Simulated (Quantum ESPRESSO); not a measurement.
# WSi2N4, 2 layers, AA stacking, stepped through the field along the normal, part 2 of 4

What law, if any, do the results for WSi2N4, 2 layers, AA stacking follow against the field along the normal?

Quantum ESPRESSO 7.5; plane-wave DFT, PBE, GBRV ultrasoft pseudopotentials.

So far. Step 2 (Relaxing cell and ions of the reference):  The last row is no step: it is a fresh SCF in the final cell with a new plane-wave basis, +5 meV from the row before.

### Step 3. SCF with pw.x, 0 V/Å

The self-consistent run of this member.

Level of this step: plane-wave DFT, PBE, GBRV ultrasoft pseudopotentials (Quantum ESPRESSO 7.5).

Input file m0.scf.in:

```
&control
  prefix = 'm0.scf'
  outdir = './out'
  pseudo_dir = './pseudo'
  calculation = 'scf'
  tprnfor = .true.
  tefield = .true.
  dipfield = .true.
/
&system
  ibrav = 0
  nat = 14
  ntyp = 3
  ecutwfc = 40
  ecutrho = 200
  occupations = 'smearing'
  smearing = 'fd'
  degauss = 0.002
  edir = 3
  emaxpos = 0.97
  eopreg = 0.04
  eamp = 0.0
  nbnd = 48
/
&electrons
  conv_thr = 1e-09
  mixing_beta = 0.4
  electron_maxstep = 120
  mixing_mode = 'plain'
/
ATOMIC_SPECIES
  N   14.0070  n_pbe_v1.2.uspp.F.UPF
  Si  28.0850  si_pbe_v1.uspp.F.UPF
  W   183.8400  w_pbe_v1.2.uspp.F.UPF
CELL_PARAMETERS angstrom
  2.89184959800000 0.00000000000000 0.00000000000000
  -1.44592479900000 2.50441521600000 0.00000000000000
  0.00000000000000 0.00000000000000 34.40204416700000
ATOMIC_POSITIONS crystal
  N   0.000000000000 0.000000000000 0.244101310400
  Si  0.333333333300 0.666666666700 0.259250788800
  N   0.333333333300 0.666666666700 0.310183340200
  W   0.000000000000 0.000000000000 0.347007101100
  N   0.333333333300 0.666666666700 0.383827405400
  Si  0.333333333300 0.666666666700 0.434752561600
  N   0.000000000000 0.000000000000 0.449859884400
  N   0.000000000000 0.000000000000 0.550140115600
  Si  0.333333333300 0.666666666700 0.565247438400
  N   0.333333333300 0.666666666700 0.616172594600
  W   0.000000000000 0.000000000000 0.652992898900
  N   0.333333333300 0.666666666700 0.689816659800
  Si  0.333333333300 0.666666666700 0.740749211200
  N   0.000000000000 0.000000000000 0.755898689600
K_POINTS automatic
  12 12 1 0 0 0
```

Run with:

```console
> OMP_NUM_THREADS=1 mpirun -n 4 pw.x -nk 4 -in m0.scf.in > m0.scf.out
```

Log:

```text
[banner, memory and clock lines left out]
Program PWSCF v.7.5 starts
[citation notice left out]

[...]
bravais-lattice index     =            0
     lattice parameter (alat)  =       5.4648  a.u.
     unit-cell volume          =    1681.3684 (a.u.)^3
     number of atoms/cell      =           14
     number of atomic types    =            3
     number of electrons       =        84.00
     number of Kohn-Sham states=           48
     kinetic-energy cutoff     =      40.0000  Ry
     charge density cutoff     =     200.0000  Ry
     scf convergence threshold =      1.0E-09
     mixing beta               =       0.4000
     number of iterations used =            8  plain     mixing
     Exchange-correlation= SLA  PW   PBE  PBE
                           (   1   4   3   4   0   0   0)

[...]
PseudoPot. # 1 for N  read from file:
     ./pseudo/n_pbe_v1.2.uspp.F.UPF
     Pseudo is Ultrasoft + core correction, Zval =  5.0
     Generated by new atomic code, or converted to UPF format
     Using radial grid of  729 points,  4 beta functions with:
                l(1) =   0
                l(2) =   0
                l(3) =   1
                l(4) =   1
     Q(r) pseudized with  8 coefficients,  rinner =    0.900   0.900   0.900

     PseudoPot. # 2 for Si read from file:
     ./pseudo/si_pbe_v1.uspp.F.UPF
     Pseudo is Ultrasoft + core correction, Zval =  4.0
     Generated by new atomic code, or converted to UPF format
     Using radial grid of  899 points,  6 beta functions with:
                l(1) =   0
                l(2) =   0
                l(3) =   1
                l(4) =   1
                l(5) =   2
                l(6) =   2
     Q(r) pseudized with  8 coefficients,  rinner =    0.900   0.900   0.900
                                                       0.900   0.900

     PseudoPot. # 3 for W  read from file:
     ./pseudo/w_pbe_v1.2.uspp.F.UPF
     Pseudo is Ultrasoft + core correction, Zval = 14.0
     Generated by new atomic code, or converted to UPF format
     Using radial grid of  923 points,  8 beta functions with:
                l(1) =   0
                l(2) =   0
                l(3) =   0
                l(4) =   1
                l(5) =   1
                l(6) =   2
                l(7) =   2
                l(8) =   3
     Q(r) pseudized with  6 coefficients,  rinner =    1.350   1.350   1.350
                                                       1.350   1.350   1.350
                                                       1.350

     atomic species   valence    mass     pseudopotential
     N                 5.00    14.00700     N ( 1.00)
     Si                4.00    28.08500     Si( 1.00)
     W                14.00   183.84000     W ( 1.00)

     No symmetry found

[...]
number of k points=    74  Fermi-Dirac smearing, width (Ry)=  0.0020
[...]
Dense  grid:    80597 G-vectors     FFT dimensions: (  25,  25, 300)

     Smooth grid:    56817 G-vectors     FFT dimensions: (  24,  24, 270)

     Initial potential from superposition of free atoms

     starting charge      83.7966, renormalised to      84.0000

     negative rho (up, down):  1.291E-01 0.000E+00

     Adding external electric field

     Computed dipole along edir(3) :
        Dipole                0.0000 Ry au,          0.0000 Debye
        Dipole field          0.0000 Ry au,

        Potential amp.       -0.0000 Ry
        Total length         62.4100 bohr

     Starting wfcs are   74 randomized atomic wfcs

     per-process dynamical memory:   192.5 Mb

     Self-consistent Calculation

     iteration #  1     ecut=    40.00 Ry     beta= 0.40
     Davidson diagonalization with overlap
     ethr =  1.00E-02,  avg # of iterations =  2.6

     negative rho (up, down):  1.304E-01 0.000E+00

     Adding external electric field

     Computed dipole along edir(3) :
        Dipole                0.0003 Ry au,          0.0009 Debye
        Dipole field          0.0000 Ry au,

        Potential amp.       -0.0003 Ry
        Total length         62.4100 bohr

     total energy              =    -517.82007559 Ry
     estimated scf accuracy    <       3.83553301 Ry

     iteration #  2     ecut=    40.00 Ry     beta= 0.40
[...]
negative rho (up, down):  1.334E-01 0.000E+00

[...]
Dipole                0.0001 Ry au,          0.0003 Debye
[...]
total energy              =    -518.60136266 Ry
     estimated scf accuracy    <       0.45640857 Ry

     iteration #  3     ecut=    40.00 Ry     beta= 0.40
[...]
negative rho (up, down):  1.341E-01 0.000E+00

[...]
Dipole                0.0002 Ry au,          0.0006 Debye
[...]
total energy              =    -518.70197651 Ry
     estimated scf accuracy    <       0.13923143 Ry

     iteration #  4     ecut=    40.00 Ry     beta= 0.40
[...]
negative rho (up, down):  1.356E-01 0.000E+00

[...]
Dipole               -0.0004 Ry au,         -0.0010 Debye
[...]
total energy              =    -518.72083853 Ry
     estimated scf accuracy    <       0.02051190 Ry

     iteration #  5     ecut=    40.00 Ry     beta= 0.40
[...]
negative rho (up, down):  1.363E-01 0.000E+00

[...]
Dipole                0.0008 Ry au,          0.0021 Debye
[...]
total energy              =    -518.72227742 Ry
     estimated scf accuracy    <       0.00246268 Ry

     iteration #  6     ecut=    40.00 Ry     beta= 0.40
[...]
negative rho (up, down):  1.363E-01 0.000E+00

[...]
Dipole               -0.0011 Ry au,         -0.0027 Debye
[...]
total energy              =    -518.72241571 Ry
     estimated scf accuracy    <       0.00050624 Ry

[...]
iteration # 12     ecut=    40.00 Ry     beta= 0.40
[...]
negative rho (up, down):  1.363E-01 0.000E+00

[...]
Dipole               -0.0000 Ry au,         -0.0000 Debye
[...]
total energy              =    -518.72254018 Ry
     estimated scf accuracy    <       0.00000004 Ry

     iteration # 13     ecut=    40.00 Ry     beta= 0.40
[...]
negative rho (up, down):  1.363E-01 0.000E+00

[...]
Dipole                0.0000 Ry au,          0.0000 Debye
[...]
total energy              =    -518.72254019 Ry
     estimated scf accuracy    <          9.0E-09 Ry

     iteration # 14     ecut=    40.00 Ry     beta= 0.40
[...]
negative rho (up, down):  1.363E-01 0.000E+00

[...]
Dipole                0.0000 Ry au,          0.0000 Debye
[...]
total energy              =    -518.72254019 Ry
     estimated scf accuracy    <          2.3E-09 Ry

     iteration # 15     ecut=    40.00 Ry     beta= 0.40
[...]
negative rho (up, down):  1.363E-01 0.000E+00

[...]
Dipole                0.0000 Ry au,          0.0001 Debye
[...]
End of self-consistent calculation

          k = 0.0000 0.0000 0.0000 (  7283 PWs)   bands (ev):

   -69.2509 -69.2509 -33.5264 -33.5263 -33.1551 -33.1551 -33.1549 -33.1549
   -14.0667 -14.0477 -13.9284 -13.9112 -11.7168 -11.7073 -10.0430 -10.0329
    -4.3188  -4.2851  -1.3686  -1.2009   0.6037   0.7575   0.7575   0.7594
     0.7594   0.9516   1.0071   1.0071   1.0149   1.0149   1.1551   1.1551
     1.1602   1.1602   2.2777   2.4735   2.4735   2.4740   2.4740   2.5554
     4.8957   4.9526   8.0337   8.0337   8.0341   8.0341   8.6970   8.8745

          k = 0.0000 0.0962 0.0000 (  7299 PWs)   bands (ev):

   -69.2467 -69.2467 -33.5151 -33.5150 -33.2175 -33.2174 -33.1688 -33.1687
   -13.9488 -13.9297 -13.8172 -13.8003 -11.5994 -11.5901 -10.0301 -10.0204
    -4.1822  -4.1498  -1.3867  -1.2376   0.2293   0.2978   0.4472   0.4726
     0.7408   0.7565   0.7613   0.7663   0.8438   0.8827   0.8896   1.1175
     1.1788   1.1823   2.1014   2.2489   2.3234   2.3240   2.5957   2.7100
     4.8212   4.8552   7.7972   7.8518   8.0332   8.0335   8.4730   8.5239

[...]
the Fermi energy is     6.2684 ev

!    total energy              =    -518.72254019 Ry
     estimated scf accuracy    <          3.8E-10 Ry
     smearing contrib. (-TS)   =       0.00000000 Ry
     internal energy E=F+TS    =    -518.72254019 Ry

     The total energy is F=E-TS. E is the sum of the following terms:
     one-electron contribution =   -6959.54311140 Ry
     hartree contribution      =    3505.43154219 Ry
     xc contribution           =    -144.20796135 Ry
     ewald contribution        =    3079.59699037 Ry
     electric field correction =       0.00000000 Ry

     convergence has been achieved in  15 iterations

     negative rho (up, down):  1.363E-01 0.000E+00

     Forces acting on atoms (cartesian axes, Ry/au):

     atom    1 type  1   force =     0.00000001   -0.00000001   -0.00245116
     atom    2 type  2   force =     0.00000000   -0.00000001   -0.00440628
     atom    3 type  1   force =     0.00000001   -0.00000000   -0.00086864
     atom    4 type  3   force =     0.00000001    0.00000013   -0.00019753
     atom    5 type  1   force =     0.00000001   -0.00000002    0.00073088
     atom    6 type  2   force =     0.00000001   -0.00000001    0.00165853
     atom    7 type  1   force =     0.00000000   -0.00000000    0.00113857
     atom    8 type  1   force =     0.00000001   -0.00000001   -0.00113722
     atom    9 type  2   force =     0.00000000   -0.00000001   -0.00165827
     atom   10 type  1   force =    -0.00000001   -0.00000001   -0.00072971
     atom   11 type  3   force =    -0.00000006   -0.00000001    0.00019389
     atom   12 type  1   force =     0.00000000   -0.00000001    0.00086851
     atom   13 type  2   force =     0.00000000   -0.00000001    0.00440842
     atom   14 type  1   force =     0.00000001   -0.00000001    0.00245000

     Total force =     0.007849     Total SCF correction =     0.000092

[...]
```

Elapsed: 4.6 min, on 4 MPI ranks of Arm Neoverse V1, shared host; peak memory 1.1 GiB.

This step gave:

- free energy: -7057.5797 eV
- Fermi energy: 6.268 eV
- dipole along the normal: 2.08e-5 e·Å
- valence top, on the run's zero: 4.953 eV
- conduction bottom, on the run's zero: 7.280 eV
- gap by band count: 2.328 eV

### Step 4. Potential by pp.x, 0 V/Å

plot_num = 11 writes the bare and Hartree potential, from which vacuum levels or, in a crystal, the mean potential are read.

Input file m0.pot.in:

```
&inputpp
  prefix = 'm0.scf'
  outdir = './out'
  filplot = 'm0.pot.dat'
  plot_num = 11
/
```

Run with:

```console
> OMP_NUM_THREADS=1 mpirun -n 4 pp.x -in m0.pot.in > m0.pot.out
```

Log:

```text
[banner, memory and clock lines left out]
Program POST-PROC v.7.5 starts

          URL

     ./out/m0.scf.save/

     IMPORTANT: XC functional enforced from input :
     Exchange-correlation= PBE
                           (   1   4   3   4   0   0   0)
     Any further DFT definition will be discarded
     Please, verify this is what you really want

     negative rho (up, down):  1.363E-01 0.000E+00

     Adding external electric field

     Computed dipole along edir(3) :
        Dipole                0.0000 Ry au,          0.0001 Debye
        Dipole field          0.0000 Ry au,

        Potential amp.       -0.0000 Ry
        Total length         62.4100 bohr

     Calling punch_plot, plot_num =  11

     Adding external electric field

     Computed dipole along edir(3) :
        Dipole                0.0000 Ry au,          0.0001 Debye
        Dipole field          0.0000 Ry au,

        Potential amp.       -0.0000 Ry
        Total length         62.4100 bohr

     Writing data to file  m0.pot.dat
     Message from routine chdens:
     namelist plot not found or invalid, exiting
```

Elapsed: 1.3 s, on 4 MPI ranks; peak memory 0.16 GiB.

Numbers from this step:

* slope of the potential above: 2.07e-5 eV/Å
* upper vacuum line continued to the top atoms, over the valence top: 5.330 eV
* slope of the potential below: -2.33e-5 eV/Å
* lower vacuum line continued to the bottom atoms, over the valence top: 5.330 eV
* vacuum level at the upper face over the valence top of the mesh: 5.330 eV
* vacuum level at the lower face over the valence top of the mesh: 5.330 eV

The potential energy, planar mean oscillates, so the rows of the table below give means over windows of 2 Å about each position, cut where the curve ends. Its maxima inside the range that stand out by 2 % of the span (Å: eV): 10.0: -0.136, 11.1: -8.41, 12.7: -8.46, 13.9: -0.103, 17.2: 4.99, 20.5: -0.103, 21.7: -8.46, 23.3: -8.41, 24.4: -0.136. Its minima: 8.6: -21.6, 10.8: -10.5, 11.9: -15.6, 13.2: -10.5, 15.3: -21.5, 19.2: -21.5, 21.2: -10.5, 22.5: -15.6, 23.6: -10.5, 25.8: -21.6.

Electrostatic potential energy of an electron, with the sawtooth; zero at the highest filled level of the SCF mesh. The potential energy, planar mean by z; means over each step:

z (Å), potential energy, planar mean (eV) and a bar from the least value:
```
        0        5.3 ##############################
        2        5.3 ##############################
        4        5.3 ##############################
        6        5.3 ##############################
        8       -7.4 ########
       10       -6.9 #########
       12      -11.8 
       14       -7.5 ########
       16       -6.1 ##########
       18       -0.9 ###################
       20       -9.7 ####
       22      -11.9 
       24       -6.1 ##########
       26      -11.1 #
       28        5.1 ##############################
       30        5.3 ##############################
       32        5.3 ##############################
       34        5.3 ##############################
```

(Continued in part 3 of 4.)

[Logs are printed without paths, hosts, clocks, repeated set-up lines and the standing remarks that a program may print on its own settings, such as how far it seeks lower states.]

[Hosts, paths, dates, database ids (printed as entryN), source tags and the programs' standing remarks are cut or masked in the printed files.]

[Maps of the electrostatic potential energy from the unnamed code leave out the sawtooth potential of an applied field or a dipole correction, so their vacuum need not be flat; planar profiles and work functions include it.]
